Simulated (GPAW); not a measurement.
**Work function of 1T-SbSI monolayer at several levels**

How far do functional and basis move the work function of 1T-SbSI monolayer? Where a layer proves gapped, the work function hangs on where the smearing puts the Fermi level, and the band edges take its place.

Main program and level: GPAW 26.7.0; GPAW, PAW setups; layer in a repeated cell with vacuum, relaxation of atoms and in-plane cell, in the first sound run; inputs show where later runs differ.

## (1) The structure

The cell holds 3 atoms: 1 I, 1 Sb and 1 S. Cell: a = 4.137 Å, b = 4.137 Å, c = 16.872 Å, α = 90.0°, β = 90.0°, γ = 120.0°. Vacuum lies along c.

## (2) Relaxing the atoms

Forces are removed first; all later runs use this geometry.

File run.py:

```python
import json
import numpy as np
from ase import Atoms
from ase.filters import FrechetCellFilter
from ase.optimize import BFGS
from gpaw import GPAW, PW

slab = Atoms(
    ['I', 'Sb', 'S'],
    positions=[
        [2.06850, 1.19425, 7.00000],
        [0.00000, 0.00000, 8.79610],
        [-0.00000, 2.38850, 9.87193]],
    cell=[[4.137, 0.0, 0.0], [-2.0685, 3.58275, 0.0], [0.0, 0.0, 16.8719]],
    pbc=[True, True, True])

slab.calc = GPAW(mode=PW(600), xc='PBE', kpts={'size': (9, 9, 1), 'gamma': True},
                 occupations={'name': 'fermi-dirac', 'width': 0.05}, nbands='160%',
                 convergence={'density': 1e-05}, maxiter=200,
                 symmetry={'tolerance': 1e-3}, txt='slab.txt')
result = {}
# The in-plane cell is free; stress needs a cell that repeats along all three vectors
path = []
opt = BFGS(FrechetCellFilter(slab, mask=[1, 1, 0, 0, 0, 1]), maxstep=0.2)
opt.attach(lambda: path.append((slab.get_potential_energy(), slab.positions.tolist(), slab.get_forces().tolist())))
result['relaxed'] = bool(opt.run(fmax=0.02, steps=45))
result['path'] = path
result['cell'] = slab.cell.tolist()
print('in-plane lattice', slab.cell.cellpar().round(4)[[0, 1, 5]])
energy = slab.get_potential_energy()
fermi = slab.calc.get_fermi_level()
v = slab.calc.get_electrostatic_potential().mean((0, 1)) - fermi
n = slab.calc.get_pseudo_density().mean((0, 1))
L = slab.cell[2, 2]
z = np.arange(len(v)) * L / len(v)
low, high = slab.positions[:, 2].min(), slab.positions[:, 2].max()
below, above = np.interp([low - 4.8, high + 4.8], z, v)
slopes = [np.interp(x, z, np.gradient(v, z)) for x in (low - 4.8, high + 4.8)]
eps = np.array([[slab.calc.get_eigenvalues(k, s) for k in range(len(slab.calc.get_ibz_k_points()))]
                for s in range(slab.calc.get_number_of_spins())]) - fermi
top, bottom = eps[eps < 0].max(), eps[eps > 0].min()
dipole = slab.get_dipole_moment()[2]
print(f'energy {energy:.4f} eV, Fermi level {fermi:.4f} eV, dipole {dipole:.5f} e A')
print(f'potential 4.8 A off the faces, from the Fermi level: lower {below:.4f} eV, upper {above:.4f} eV')
print(f'slope of the potential there: lower {slopes[0]:.5f}, upper {slopes[1]:.5f} eV/A')
print(f'nearest levels on the mesh: {top:.4f} and {bottom:.4f} eV')
print('magnetic moment', round(slab.get_magnetic_moment(), 3))
result.update(energy=energy, fermi=fermi, dipole=dipole, below=below, above=above, slopes=slopes, edges=[top, bottom],
              z=z.tolist(), v=v.tolist(), n=n.tolist(), positions=slab.positions.tolist(),
              forces=slab.get_forces(apply_constraint=False).tolist(), moments=slab.get_magnetic_moments().tolist())
json.dump(result, open('result.json', 'w'))
```

On the command line:

```bash
> OMP_NUM_THREADS=1 OPENBLAS_NUM_THREADS=1 python run.py
```

Output:

```text
Step          Energy          fmax
BFGS:    0      -10.391527        1.898100
BFGS:    1      -10.488135        1.575034
BFGS:    2      -10.703361        0.474446
BFGS:    3      -10.718402        0.351218
BFGS:    4      -10.729372        0.410243
BFGS:    5      -10.748232        0.467309
BFGS:    6      -10.773235        0.423259
BFGS:    7      -10.792328        0.254258
BFGS:    8      -10.800580        0.119544
BFGS:    9      -10.801567        0.084701
BFGS:   10      -10.801750        0.059712
BFGS:   11      -10.801920        0.013294
in-plane lattice [  4.0838   4.0838 120.    ]
energy -10.8019 eV, Fermi level -1.2626 eV, dipole -0.04818 e A
potential 4.8 A off the faces, from the Fermi level: lower 5.0186 eV, upper 5.1556 eV
slope of the potential there: lower -0.03593, upper -0.03575 eV/A
nearest levels on the mesh: -0.8337 and 0.7397 eV
magnetic moment 0.0
```

Wall time 15 min (1 thread of Arm Neoverse N1, shared host); peak memory 0.45 GiB.

This step gave:

```yaml
dipole_along_the_normal: -0.04818 e·Å
levels_nearest_the_fermi_level_on_the_mesh: -0.8337, 0.7397 eV from the Fermi level
```

The electrostatic potential energy of an electron (without an applied field's), less the Fermi level, planar mean by z:

z (Å), electrostatic potential energy of an electron (without an applied field's), less the Fermi level, planar mean (eV) and a bar from the least value:
```
        0        5.1 ##############################
        1        5.1 ##############################
        2        5.0 ##############################
        3        5.0 ##############################
        4        4.9 ##############################
        5        4.6 #############################
        6       -1.5 ###################
        7      -10.8 ####
        8       -1.6 ###################
        9      -13.5 
       10      -10.5 #####
       11        3.0 ##########################
       12        5.1 ##############################
       13        5.2 ##############################
       14        5.2 ##############################
       15        5.2 ##############################
       16        5.1 ##############################
```

The pseudo valence density, planar mean oscillates, so the rows of the table below give means over windows of 0.5 Å about each position, cut where the curve ends. Its maxima inside the range that stand out by 2 % of the span (Å: e/Å³): 6.15: 0.263, 7.21: 0.288, 8.79: 1.10. Its minima: 6.68: 0.128, 7.91: 0.193.

Table of pseudo valence density, planar mean by z; means over each step:

```
z (Å)  pseudo valence density, planar mean (e/Å³)
  3.0                                      4.8e-5
  3.5                                      2.1e-4
  4.0                                      9.6e-4
  4.5                                     0.00426
  5.0                                      0.0195
  5.5                                      0.0800
  6.0                                       0.213
  6.5                                       0.190
  7.0                                       0.226
  7.5                                       0.239
  8.0                                       0.222
  8.5                                       0.651
  9.0                                       0.890
  9.5                                       0.429
 10.0                                       0.307
 10.5                                       0.248
 11.0                                       0.119
 11.5                                      0.0294
 12.0                                     0.00645
 12.5                                     0.00141
 13.0                                      3.1e-4
 13.5                                      7.0e-5
```

The relaxation lowered the energy of the cell by 0.410 eV (energies extrapolated to zero smearing; the optimiser's log prints free energies). The largest force left on a free atom is 0.013 eV/Å.

## (3) Plane waves, PBE

With the geometry fixed, the planar mean of the potential gives the vacuum level on each side.

This step: GPAW, PAW setups; slab in vacuum (GPAW 26.7.0).

The cell differs from the one that the last finished run ended in (c 16.872 → 17.446 Å).

run.py, as its differences from that of step 2:

```diff
@@ -3,4 +3,2 @@
 from ase import Atoms
-from ase.filters import FrechetCellFilter
-from ase.optimize import BFGS
 from gpaw import GPAW, PW
@@ -10,21 +8,14 @@
     positions=[
-        [2.06850, 1.19425, 7.00000],
-        [0.00000, 0.00000, 8.79610],
-        [-0.00000, 2.38850, 9.87193]],
-    cell=[[4.137, 0.0, 0.0], [-2.0685, 3.58275, 0.0], [0.0, 0.0, 16.8719]],
-    pbc=[True, True, True])
+        [2.04192, 1.17891, 7.00000],
+        [0.00000, -0.00000, 9.13938],
+        [0.00000, 2.35781, 10.44610]],
+    cell=[[4.08384, 0.0, 0.0], [-2.04192, 3.53672, 0.0], [0.0, 0.0, 17.4461]],
+    pbc=[True, True, False])
 
-slab.calc = GPAW(mode=PW(600), xc='PBE', kpts={'size': (9, 9, 1), 'gamma': True},
+slab.calc = GPAW(mode=PW(400), xc='PBE', kpts={'size': (9, 9, 1), 'gamma': True},
                  occupations={'name': 'fermi-dirac', 'width': 0.05}, nbands='160%',
                  convergence={'density': 1e-05}, maxiter=200,
+                 poissonsolver={'dipolelayer': 'xy'},
                  symmetry={'tolerance': 1e-3}, txt='slab.txt')
 result = {}
-# The in-plane cell is free; stress needs a cell that repeats along all three vectors
-path = []
-opt = BFGS(FrechetCellFilter(slab, mask=[1, 1, 0, 0, 0, 1]), maxstep=0.2)
-opt.attach(lambda: path.append((slab.get_potential_energy(), slab.positions.tolist(), slab.get_forces().tolist())))
-result['relaxed'] = bool(opt.run(fmax=0.02, steps=45))
-result['path'] = path
-result['cell'] = slab.cell.tolist()
-print('in-plane lattice', slab.cell.cellpar().round(4)[[0, 1, 5]])
 energy = slab.get_potential_energy()
```

Output:

```text
energy -10.6632 eV, Fermi level -1.3911 eV, dipole -0.03275 e A
potential 4.8 A off the faces, from the Fermi level: lower 4.8869 eV, upper 5.2969 eV
slope of the potential there: lower -0.00015, upper 0.00008 eV/A
nearest levels on the mesh: -0.8333 and 0.7386 eV
magnetic moment 0.0
```

Elapsed: 39 s, on 1 thread; peak memory 0.2 GiB.

This step gave:

- dipole along the normal: -0.03275 e·Å
- levels nearest the Fermi level on the mesh: -0.8333, 0.7386 eV from the Fermi level
- upper work function: 5.297 eV
- lower work function: 4.887 eV
- upper ionisation energy: 6.130 eV

The electrostatic potential energy of an electron (without an applied field's), less the Fermi level, planar mean by z:

```
z (Å)  electrostatic potential energy of an electron (without an applied field's), less the Fermi level, planar mean (eV)
  0.0                                                                                                                5.09
  0.5                                                                                                                4.89
  1.0                                                                                                                4.89
  1.5                                                                                                                4.89
  2.0                                                                                                                4.89
  2.5                                                                                                                4.89
  3.0                                                                                                                4.89
  3.5                                                                                                                4.89
  4.0                                                                                                                4.88
  4.5                                                                                                                4.86
  5.0                                                                                                                4.75
  5.5                                                                                                                4.27
  6.0                                                                                                                2.14
  6.5                                                                                                               -5.55
  7.0                                                                                                               -15.0
  7.5                                                                                                               -6.32
  8.0                                                                                                              -0.526
  8.5                                                                                                               -4.07
  9.0                                                                                                               -13.5
  9.5                                                                                                               -10.5
 10.0                                                                                                               -6.83
 10.5                                                                                                               -10.6
 11.0                                                                                                              -0.403
 11.5                                                                                                                4.00
 12.0                                                                                                                5.02
 12.5                                                                                                                5.24
 13.0                                                                                                                5.28
 13.5                                                                                                                5.29
 14.0                                                                                                                5.30
 14.5                                                                                                                5.30
 15.0                                                                                                                5.30
 15.5                                                                                                                5.30
 16.0                                                                                                                5.30
 16.5                                                                                                                5.30
 17.0                                                                                                                5.30
```

The pseudo valence density, planar mean oscillates, so the rows of the table below give means over windows of 1 Å about each position, cut where the curve ends. Its maxima inside the range that stand out by 2 % of the span (Å: e/Å³): 6.5: 0.264, 7.5: 0.288, 9.0: 1.05. Its minima: 6.9: 0.145, 8.2: 0.192.

The pseudo valence density, planar mean by z; means over each step:

```
z (Å)  pseudo valence density, planar mean (e/Å³)
    3                                      2.6e-5
    4                                      5.1e-4
    5                                      0.0106
    6                                       0.134
    7                                       0.207
    8                                       0.233
    9                                       0.749
   10                                       0.387
   11                                       0.194
   12                                      0.0224
   13                                      9.9e-4
   14                                      5.1e-5
```

The layer is gapped, so the Fermi level lies somewhere inside the gap, set by smearing and numerics, and these work functions are no property of the material; the band edges below the vacuum level are. The potential is flat to 1.5e-4 eV/Å where it is read, so the vacuum is wide enough.

[end of part 1 of 3]

[Logs are printed without paths, hosts, clocks, repeated set-up lines and the standing remarks that a program may print on its own settings, such as how far it seeks lower states.]

[Hosts, paths, dates, database ids (printed as entryN), source tags and the programs' standing remarks are cut or masked in the printed files.]
